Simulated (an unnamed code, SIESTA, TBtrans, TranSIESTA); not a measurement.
**3 layers of Pd in Al(100), on the host's in-plane sites: electron transport**

Aim: how much does the transmission of 3 layers of Pd in Al(100), on the host's in-plane sites hang on the level of theory, and what does each level cost? The current runs along the third cell vector; the first and last atoms are layers of the leads.

Main program and level: SIESTA 5.4.2, TranSIESTA 5.4.2, TBtrans 5.4.2 and the unnamed code; PBE, numerical atomic orbitals (DZP), PseudoDojo norm-conserving files converted to PSML; other levels are named step by step, in the first sound run; inputs show where later runs differ.

In doubt: a PseudoDojo file used here is known to give poor structures and forces (step 3), which bears on pressures, cells, forces and phonons.

### Step 1. The starting structure

The cell holds 16 atoms: 13 Al and 3 Pd. Its edges and angles: a = 2.857 Å, b = 2.857 Å, c = 31.881 Å, α = 90.0°, β = 90.0°, γ = 90.0°. Regions: left electrode layer, 4 atoms (4 Al); scattering region, 8 atoms (5 Al and 3 Pd); right electrode layer, 4 atoms (4 Al). The structure's axis is c.

As a file:

```xyz
16
Lattice="2.8567 0.0000 0.0000 0.0000 2.8567 0.0000 0.0000 0.0000 31.8810" Properties=species:S:1:pos:R:3 pbc="T T T"
Al    0.0000    0.0000    1.0100
Al    1.4284    1.4284    3.0300
Al    0.0000    0.0000    5.0500
Al    1.4284    1.4284    7.0700
Al    0.0000    0.0000    9.0900
Al    1.4284    1.4284   11.1100
Pd    0.0000    0.0000   13.0568
Pd    1.4284    1.4284   14.9305
Pd    0.0000    0.0000   16.8042
Al    1.4284    1.4284   18.7510
Al    0.0000    0.0000   20.7710
Al    1.4284    1.4284   22.7910
Al    0.0000    0.0000   24.8110
Al    1.4284    1.4284   26.8310
Al    0.0000    0.0000   28.8510
Al    1.4284    1.4284   30.8710
```

### Step 2. One principal layer of the lead

First the electrode alone: a periodic run of one principal layer, saved for the self-energies. Its Fermi level is the reference for all that follows.

ELEC.fdf reads:

```
SystemLabel ELEC
NumberOfAtoms 4
NumberOfSpecies 2
%block ChemicalSpeciesLabel
  1 13 Al
  2 46 Pd
%endblock ChemicalSpeciesLabel
LatticeConstant 1.0 Ang
%block LatticeVectors
  2.856711 0.000000 0.000000
  0.000000 2.856711 0.000000
  0.000000 0.000000 8.080000
%endblock LatticeVectors
AtomicCoordinatesFormat Ang
%block AtomicCoordinatesAndAtomicSpecies
  0.000000 0.000000 1.010000 1
  1.428356 1.428356 3.030000 1
  0.000000 0.000000 5.050000 1
  1.428356 1.428356 7.070000 1
%endblock AtomicCoordinatesAndAtomicSpecies
XC.Functional GGA
XC.Authors PBE
PAO.BasisSize DZP
PAO.EnergyShift 0.01 Ry
PAO.SplitNorm 0.15
Mesh.Cutoff 300 Ry
ElectronicTemperature 300 K
Spin non-polarized
MaxSCFIterations 200
SCF.MustConverge true
SCF.DM.Tolerance 0.0001
SCF.H.Tolerance 0.001 eV
SCF.Mixer.Method Pulay
SCF.Mixer.Weight 0.05
SCF.Mixer.History 10
WriteMullikenPop 1
%block kgrid.MonkhorstPack
  10 0 0 0.0
  0 10 0 0.0
  0 0 12 0.0
%endblock kgrid.MonkhorstPack
Diag.ParallelOverK true
TS.HS.Save true
TS.DE.Save true
```

Launch:

```bash
$ OMP_NUM_THREADS=1 mpirun -n 8 siesta ELEC.fdf > dzp.lead.out
```

The program printed:

```text
[set-up: chosen lines alone; mixer, timer, moment and ruler lines and repeats of a warning are left out throughout]
                           *  WELCOME TO SIESTA  *
reinit: Reading from file ELEC.fdf
reinit: System Label: ELEC
Semicore shell(s) with  8 electrons included in the valence for Pd
%block PAO.Basis                 # Define Basis set
# WARNING: This information might be incomplete!
Al                    2                    # Species label, number of l-shells
 n=3   0   2                         # n, l, Nzeta
   6.130      4.449
   1.000      1.000
 n=3   1   2 P   1                   # n, l, Nzeta, Polarization, NzetaPol
   7.969      5.883
   1.000      1.000
Pd                    5                    # Species label, number of l-shells
 n=4   0   1                         # n, l, Nzeta
   2.568
   1.000
 n=5   0   2                         # n, l, Nzeta
   7.504      5.540
   1.000      1.000
 n=4   1   1                         # n, l, Nzeta
   2.914
   1.000
 n=5   1   1                         # n, l, Nzeta
   7.504
   1.000
 n=4   2   2                         # n, l, Nzeta
   4.908      3.224
   1.000      1.000
%endblock PAO.Basis
siesta: System type = bulk
initatomlists: Number of atoms, orbitals, and projectors:      4    52    72
redata: Spin configuration                          = none
redata: Mesh Cutoff                                 =   300.0000 Ry
redata: Max. number of SCF Iter                     =      200
Total number of electrons:    12.000000
siesta: k-grid: Number of k-points = 660
Attempting to read DM from file... Failed...
InitMesh: MESH = 30 x 30 x 90 = 81000
InitMesh: Mesh cutoff (required, used) =   300.000   304.798 Ry
[...]
iscf     Eharris(eV)        E_KS(eV)     FreeEng(eV)     dDmax    Ef(eV) dHmax(eV)
   scf:    1     -240.429839     -251.893129     -251.897641  1.646898 -4.570554  0.068342
   scf:    2     -251.894053     -251.893591     -251.898107  0.001807 -4.572304  0.064737
   scf:    3     -251.901458     -251.897626     -251.902217  0.030881 -4.604111  0.000790
   scf:    4     -251.897629     -251.897627     -251.902218  0.000224 -4.603987  0.000418
   scf:    5     -251.897628     -251.897628     -251.902218  0.000096 -4.604217  0.000021
SCF Convergence by DM+H criterion
max |DM_out - DM_in|         :     0.0000959117
max |H_out - H_in|      (eV) :     0.0000209334
SCF cycle converged after 5 iterations
[...]
siesta: E_KS(eV) =             -251.8976
[...]
Max    0.000124    constrained
[...]
siesta: Final energy (eV):
siesta:  Band Struct. =    -109.377142
siesta:       Kinetic =      92.431972
siesta:       Hartree =       0.375791
siesta:         Edftu =       0.000000
siesta:       Eso     =       0.000000
siesta:    Ext. field =       0.000000
siesta:         Exch. =    -100.568934
siesta:         Corr. =     -17.313045
siesta:     Bulk bias =       0.000000
siesta:   Exch.-corr. =    -117.881978
siesta:  Ion-electron =     -84.500594
siesta:       Ion-ion =    -142.322819
siesta:       Ekinion =       0.000000
siesta: D3 dispersion =       0.000000
siesta:         Total =    -251.897628
siesta:         Fermi =      -4.604217
[...]
WARNING: BASIS_ENTHALPY and BASIS_HARRIS_ENTHALPY files are deprecated. They will be removed in future releases.
[...]
Mulliken Atomic Populations:
Atom #   charge [q] valence [e]  Species
     1    -0.000000    3.000000  Al
     2    -0.000000    3.000000  Al
     3     0.000000    3.000000  Al
     4     0.000000    3.000000  Al
--------------------
 Total     0.000000
[...]
Job completed
Job completed
```

It took 9.6 s on 8 MPI ranks of AMD EPYC 7B13 (Zen 3), shared host; peak memory 1.5 GiB.

Numbers from this step:

* free energy: -251.9022 eV
* Fermi energy: -4.604 eV
* orbitals: 52
* largest coupling past the next principal layer: 0 eV

SIESTA lists orbital radii in bohr. The longest on the lead's atoms, 7.97 bohr, is 4.22 Å, so two such orbitals overlap up to 8.43 Å; the nearest atoms of layers two apart are 10.30 Å apart. The projectors of the pseudopotentials let the Hamiltonian reach a little farther than the overlap.

A principal layer may touch only the next one. The stored Hamiltonian has no element past the next layer.

### Step 3. The junction at zero bias, case PBE, DZP

This step: PBE, numerical atomic orbitals (DZP), PseudoDojo norm-conserving files converted to PSML; open system by non-equilibrium Green functions (TranSIESTA 5.4.2).

The scattering region is made self-consistent with the leads attached; the density comes from a contour in the complex plane, and the charge is free to flow in or out.

DEV.fdf reads:

```
SystemLabel DEV
NumberOfAtoms 16
NumberOfSpecies 2
%block ChemicalSpeciesLabel
  1 13 Al
  2 46 Pd
%endblock ChemicalSpeciesLabel
LatticeConstant 1.0 Ang
%block LatticeVectors
  2.856711 0.000000 0.000000
  0.000000 2.856711 0.000000
  0.000000 0.000000 31.881047
%endblock LatticeVectors
AtomicCoordinatesFormat Ang
%block AtomicCoordinatesAndAtomicSpecies
  0.000000 0.000000 1.010000 1
  1.428356 1.428356 3.030000 1
  0.000000 0.000000 5.050000 1
  1.428356 1.428356 7.070000 1
  0.000000 0.000000 9.090000 1
  1.428356 1.428356 11.110000 1
  0.000000 0.000000 13.056841 2
  1.428356 1.428356 14.930523 2
  0.000000 0.000000 16.804206 2
  1.428356 1.428356 18.751047 1
  0.000000 0.000000 20.771047 1
  1.428356 1.428356 22.791047 1
  0.000000 0.000000 24.811047 1
  1.428356 1.428356 26.831047 1
  0.000000 0.000000 28.851047 1
  1.428356 1.428356 30.871047 1
%endblock AtomicCoordinatesAndAtomicSpecies
XC.Functional GGA
XC.Authors PBE
PAO.BasisSize DZP
PAO.EnergyShift 0.01 Ry
PAO.SplitNorm 0.15
Mesh.Cutoff 300 Ry
ElectronicTemperature 300 K
Spin non-polarized
MaxSCFIterations 200
SCF.MustConverge true
SCF.DM.Tolerance 0.002
SCF.H.Tolerance 0.03 eV
TS.SCF.DM.Tolerance 0.0001
TS.SCF.H.Tolerance 2.205e-04 Ry
SCF.Mixer.Method Pulay
SCF.Mixer.Weight 0.05
SCF.Mixer.History 10
WriteMullikenPop 1
%block kgrid.MonkhorstPack
  10 0 0 0.0
  0 10 0 0.0
  0 0 2 0.0
%endblock kgrid.MonkhorstPack
%block TS.Elecs
  Left
  Right
%endblock TS.Elecs
%block TS.Elec.Left
  HS ELEC.TSHS
  DM-init bulk
  chemical-potential Left
  semi-inf-direction -A3
  electrode-position 1
  bulk true
  Eta 0.0001 eV
  Out-of-core true
  tbt.Out-of-core false
%endblock TS.Elec.Left
%block TS.Elec.Right
  HS ELEC.TSHS
  DM-init bulk
  chemical-potential Right
  semi-inf-direction +A3
  electrode-position end -1
  bulk true
  Eta 0.0001 eV
  Out-of-core true
  tbt.Out-of-core false
%endblock TS.Elec.Right
%block TS.ChemPots
  Left
  Right
%endblock TS.ChemPots
%block TS.ChemPot.Left
  mu V/2
  contour.eq
    begin
      C-Left
      T-Left
    end
%endblock TS.ChemPot.Left
%block TS.Contour.C-Left
  part circle
  from -110.0 eV + V/2 to -10 kT + V/2
  points 40
  method g-legendre
%endblock TS.Contour.C-Left
%block TS.Contour.T-Left
  part tail
  from prev to inf
  points 10
  method g-fermi
%endblock TS.Contour.T-Left
%block TS.ChemPot.Right
  mu -V/2
  contour.eq
    begin
      C-Right
      T-Right
    end
%endblock TS.ChemPot.Right
%block TS.Contour.C-Right
  part circle
  from -110.0 eV - V/2 to -10 kT - V/2
  points 40
  method g-legendre
%endblock TS.Contour.C-Right
%block TS.Contour.T-Right
  part tail
  from prev to inf
  points 10
  method g-fermi
%endblock TS.Contour.T-Right
TS.Elecs.Neglect.Principal true
TS.Contours.Eq.Pole 2.5 eV
%block TS.Contours.nEq
  neq
%endblock TS.Contours.nEq
%block TS.Contour.nEq.neq
  part line
  from -|V|/2 - 5 kT to |V|/2 + 5 kT
  delta 0.02 eV
  method mid-rule
%endblock TS.Contour.nEq.neq
Diag.ParallelOverK true
SaveElectrostaticPotential true
DM.UseSaveDM true
SolutionMethod transiesta
TS.Voltage 0 eV
TS.SCF.dQ.Converge false
TS.Contours.nEq.Eta 0.005 eV
```

Launch:

```bash
$ OMP_NUM_THREADS=1 mpirun -n 8 siesta DEV.fdf > dzp.scf0.out
```

The program printed:

```text
[set-up: chosen lines alone; mixer, timer, moment and ruler lines and repeats of a warning are left out throughout]
                           *  WELCOME TO SIESTA  *
reinit: Reading from file DEV.fdf
reinit: System Label: DEV
Semicore shell(s) with  8 electrons included in the valence for Pd
# WARNING: This information might be incomplete!
siesta: System type = bulk
initatomlists: Number of atoms, orbitals, and projectors:     16   226   288
redata: Spin configuration                          = none
redata: Mesh Cutoff                                 =   300.0000 Ry
redata: Max. number of SCF Iter                     =      200
Total number of electrons:    93.000000
siesta: k-grid: Number of k-points = 116
Electrode: Left has very few k-points in the semi-infinite direction, at least 20 is recommended.
ts: Voltage                                         =    0.0000 Volts
ts: Electronic temperature                          =  300.000000 K
ts: Solution method                                 =    BTD
ts:           >> Electrodes <<
ts: >> Left
ts:   Semi-infinite direction for electrode         = negative wrt. E3
ts:   Chemical shift                                =    0.000000 eV
ts:   Electronic temperature                        =  300.000000 K
ts:   Bulk H, S in electrode region                 =    T
ts: >> Right
ts:   Semi-infinite direction for electrode         = positive wrt. E3
ts:   Chemical shift                                =    0.000000 eV
ts:   Electronic temperature                        =  300.000000 K
ts:   Bulk H, S in electrode region                 =    T
ts:            >> Residual contour <<
ts:    Number of poles                              =   16
ts:          >> Equilibrium contour <<
 Left principal cell is perfect!
 Right principal cell is perfect!
Attempting to read DM, EDM from TSDE file... Failed...
Attempting to read DM from file... Failed...
transiesta: Initialization run using siesta
InitMesh: MESH = 30 x 30 x 360 = 324000
InitMesh: Mesh cutoff (required, used) =   300.000   304.798 Ry
[...]
iscf     Eharris(eV)        E_KS(eV)     FreeEng(eV)     dDmax    Ef(eV) dHmax(eV)
   scf:    1   -11811.773673   -11872.168087   -11872.186545  1.652868 -4.660922 38.320339
   scf:    2   -10414.515621   -11420.992509   -11421.021380  0.398058 -3.616657369.218679
   scf:    3   -11899.827040   -11877.368032   -11877.389238  0.362718 -4.609931  8.686679
   scf:    4   -11877.439747   -11877.654999   -11877.675125  0.009116 -4.629467  4.347369
   scf:    5   -11877.699118   -11877.809561   -11877.829661  0.049254 -4.634804  5.330606
   scf:    6   -11868.449637   -11875.070783   -11875.088584  0.040390 -4.776949 28.964791
   scf:    7   -11877.266411   -11876.243420   -11876.262271  0.020059 -4.770213 22.349012
   scf:    8   -11876.783376   -11876.519246   -11876.538352  0.004688 -4.766363 20.491485
   scf:    9   -11878.361845   -11877.973805   -11877.993878  0.049786 -4.761197  3.066885
   scf:   10   -11872.443200   -11875.976214   -11875.994936  0.046621 -4.814605 24.210203
   scf:   11   -11872.334298   -11877.040076   -11877.058897  0.083144 -4.764680 16.853469
   scf:   12   -11874.521406   -11875.890901   -11875.909331  0.013972 -4.764834 24.852261
   scf:   13   -11877.290931   -11877.967553   -11877.987521  0.049597 -4.830189  3.544224
   scf:   14   -11877.937200   -11877.953023   -11877.973057  0.003154 -4.827265  4.085558
   scf:   15   -11878.027634   -11878.009918   -11878.029908  0.004436 -4.840374  0.740444
   scf:   16   -11878.011170   -11878.010575   -11878.030557  0.000262 -4.842153  0.610194
   scf:   17   -11878.012648   -11878.011919   -11878.031858  0.000907 -4.842199  0.208999
   scf:   18   -11878.011354   -11878.011664   -11878.031623  0.000745 -4.844578  0.323016
   scf:   19   -11878.012273   -11878.012085   -11878.032020  0.000704 -4.845123  0.078687
   scf:   20   -11878.012158   -11878.012140   -11878.032072  0.001119 -4.849135  0.028676
SCF Convergence by DM+H criterion
max |DM_out - DM_in|         :     0.0011192934
max |H_out - H_in|      (eV) :     0.0286755959
SCF cycle converged after 20 iterations
[...]
*  WELCOME TO TRANSIESTA  *
[...]
transiesta: Initializing bulk DM in electrodes.
[...]
transiesta: Charge distribution, target =     93.00000
Total charge                  [Q]  :     92.97680
Device                        [D]  :     67.85504
Left                          [E1] :    10.80447
Left                 / device [C1] :     1.13143
Right                         [E2] :    10.80447
Right                / device [C2] :     1.18586
Other                         [O]  :      1.19553
Excess charge                [dQ]  : -2.31981E-02
ts-q:         D        E1        C1        E2        C2         dQ
ts-q:    67.591    10.804     0.994    10.804     0.741 -0.869E+00
[...]
iscf     Eharris(eV)        E_KS(eV)     FreeEng(eV)     dDmax    Ef(eV) dHmax(eV)
ts-scf:    1   -12101.114925   -12122.876564   -12122.876564  0.150673 -4.849135 22.902177
ts-q:    71.523    10.804     1.386    10.804     1.463  0.418E+01
[... further lines left out ...]
ts-q:    67.801    10.804     1.140    10.804     1.086 -0.169E+00
ts-scf:   14   -12131.282367   -12132.745367   -12132.745367  0.020128 -4.849135  8.691828
ts-q:    67.839    10.804     1.141    10.804     1.158 -0.573E-01
ts-scf:   15   -12136.260256   -12134.620130   -12134.620130  0.028573 -4.849135  2.886270
ts-q:    67.885    10.804     1.141    10.804     1.189  0.194E-01
ts-scf:   16   -12136.301127   -12135.528691   -12135.528691  0.021417 -4.849135  1.119317
ts-q:    67.886    10.804     1.142    10.804     1.188  0.200E-01
ts-scf:   17   -12135.542258   -12135.535516   -12135.535516  0.000464 -4.849135  1.069132
ts-q:    67.874    10.804     1.141    10.804     1.182  0.133E-02
ts-scf:   18   -12135.138006   -12135.340767   -12135.340767  0.004894 -4.849135  0.163572
ts-q:    67.870    10.804     1.141    10.804     1.181 -0.223E-02
ts-scf:   19   -12135.269578   -12135.305582   -12135.305582  0.001255 -4.849135  0.072702
ts-q:    67.870    10.804     1.141    10.804     1.181 -0.371E-02
ts-scf:   20   -12135.269393   -12135.287573   -12135.287573  0.000382 -4.849135  0.071779
ts-q:    67.871    10.804     1.141    10.804     1.181 -0.319E-02
ts-scf:   21   -12135.298253   -12135.292891   -12135.292891  0.000274 -4.849135  0.038765
ts-q:    67.871    10.804     1.141    10.804     1.181 -0.292E-02
ts-scf:   22   -12135.299240   -12135.296054   -12135.296054  0.000089 -4.849135  0.018809
ts-q:    67.871    10.804     1.141    10.804     1.181 -0.220E-02
ts-scf:   23   -12135.312078   -12135.304042   -12135.304042  0.000222 -4.849135  0.030275
ts-q:    67.871    10.804     1.141    10.804     1.181 -0.254E-02
ts-scf:   24   -12135.296307   -12135.300194   -12135.300194  0.000134 -4.849135  0.005257
ts-q:    67.871    10.804     1.141    10.804     1.181 -0.263E-02
ts-scf:   25   -12135.298160   -12135.299181   -12135.299181  0.000030 -4.849135  0.001005
SCF Convergence by DM+H criterion
max |DM_out - DM_in|         :     0.0000296655
max |H_out - H_in|      (eV) :     0.0010047592
     Q(TS) - Q(dev)          :    -0.0026324730
SCF cycle converged after 25 iterations
[...]
siesta: E_KS(eV) =           -11877.9608
[...]
Max    1.776162    constrained
[...]
Max    1.776162    constrained
[...]
transiesta: Charge distribution, target =     93.00000
Total charge                  [Q]  :     92.99737
Device                        [D]  :     67.87096
Left                          [E1] :    10.80447
Left                 / device [C1] :     1.14098
Right                         [E2] :    10.80447
Right                / device [C2] :     1.18096
Other                         [O]  :      1.19553
Excess charge                [dQ]  : -2.63247E-03
[...]
siesta: Final energy (eV):
siesta:  Band Struct. =   -2109.975833
siesta:       Kinetic =    4003.763968
siesta:       Hartree =   44412.497479
siesta:         Edftu =       0.000000
siesta:       Eso     =       0.000000
siesta:    Ext. field =       0.000000
siesta:         Exch. =   -1955.272331
siesta:         Corr. =    -154.103351
siesta:     Bulk bias =       0.000000
siesta:   Exch.-corr. =   -2109.375682
siesta:  Ion-electron =  -93127.449623
siesta:       Ion-ion =   34942.603089
siesta:       Ekinion =       0.000000
siesta: D3 dispersion =       0.000000
siesta:         Total =  -11877.960769
ts:         E-dN  =       0.000000
ts:     Band Stru =   -1898.233760
ts:       Kinetic =    3826.195372
ts:      Ion-elec =  -93207.219440
ts:         Total =  -12135.299181
siesta:         Fermi =      -4.849135
siesta: Atomic forces (eV/Ang):
siesta:      1    0.000001    0.000001    0.003463
siesta:      2   -0.000001   -0.000002    0.005683
siesta:      3   -0.000003    0.000024   -0.060135
siesta:      4    0.000003   -0.000022   -0.173165
siesta:      5    0.000001   -0.000002    0.096719
siesta:      6    0.000000   -0.000001    1.317899
siesta:      7   -0.000000    0.000002   -1.773606
siesta:      8   -0.000001    0.000001    0.001826
siesta:      9   -0.000000    0.000002    1.776162
siesta:     10    0.000000   -0.000001   -1.313578
siesta:     11    0.000001    0.000001   -0.145078
siesta:     12   -0.000000   -0.000004    0.095783
siesta:     13    0.000002    0.000001    0.132904
siesta:     14   -0.000002    0.000000    0.039365
siesta:     15    0.000001    0.000001    0.001578
siesta:     16   -0.000001   -0.000001   -0.002368
siesta: ----------------------------------------
siesta:    Tot    0.000000    0.000001    0.003451
[...]
WARNING: BASIS_ENTHALPY and BASIS_HARRIS_ENTHALPY files are deprecated. They will be removed in future releases.
[...]
Mulliken Atomic Populations:
Atom #   charge [q] valence [e]  Species
     1    -0.000000    3.000000  Al
     2    -0.000280    3.000280  Al
     3     0.000312    2.999688  Al
     4     0.027240    2.972760  Al
     5     0.013198    2.986802  Al
     6    -0.021230    3.021230  Al
     7     0.023711   17.976289  Pd
     8    -0.083542   18.083542  Pd
     9     0.023982   17.976018  Pd
    10    -0.020888    3.020888  Al
    11     0.034672    2.965328  Al
    12    -0.001829    3.001829  Al
    13     0.004902    2.995098  Al
    14     0.002514    2.997486  Al
    15    -0.000129    3.000129  Al
    16     0.000000    3.000000  Al
--------------------
 Total     0.002632
[...]
Job completed
Job completed
```

Run time: 2.9 min. Hardware: 8 MPI ranks; peak memory 2.1 GiB.

Numbers from this step:

- orbitals: 226
- excess charge of the open region: -0.00263 e

The open region is not held to a fixed charge; it ends 0.0026 electron under neutrality, which is small. The largest force on an atom between the electrode layers and over 3 Å from them is 1.8 eV/Å, so this geometry lies well off its minimum at this level.

(Continued in part 2 of 4.)

[Logs are printed without paths, hosts, clocks, repeated set-up lines and the standing remarks that a program may print on its own settings, such as how far it seeks lower states.]

[Hosts, paths, dates, database ids (printed as entryN), source tags and the programs' standing remarks are cut or masked in the printed files.]

[The hand estimate by Mott's formula is printed only where it lies within 25 % of the full integral.]
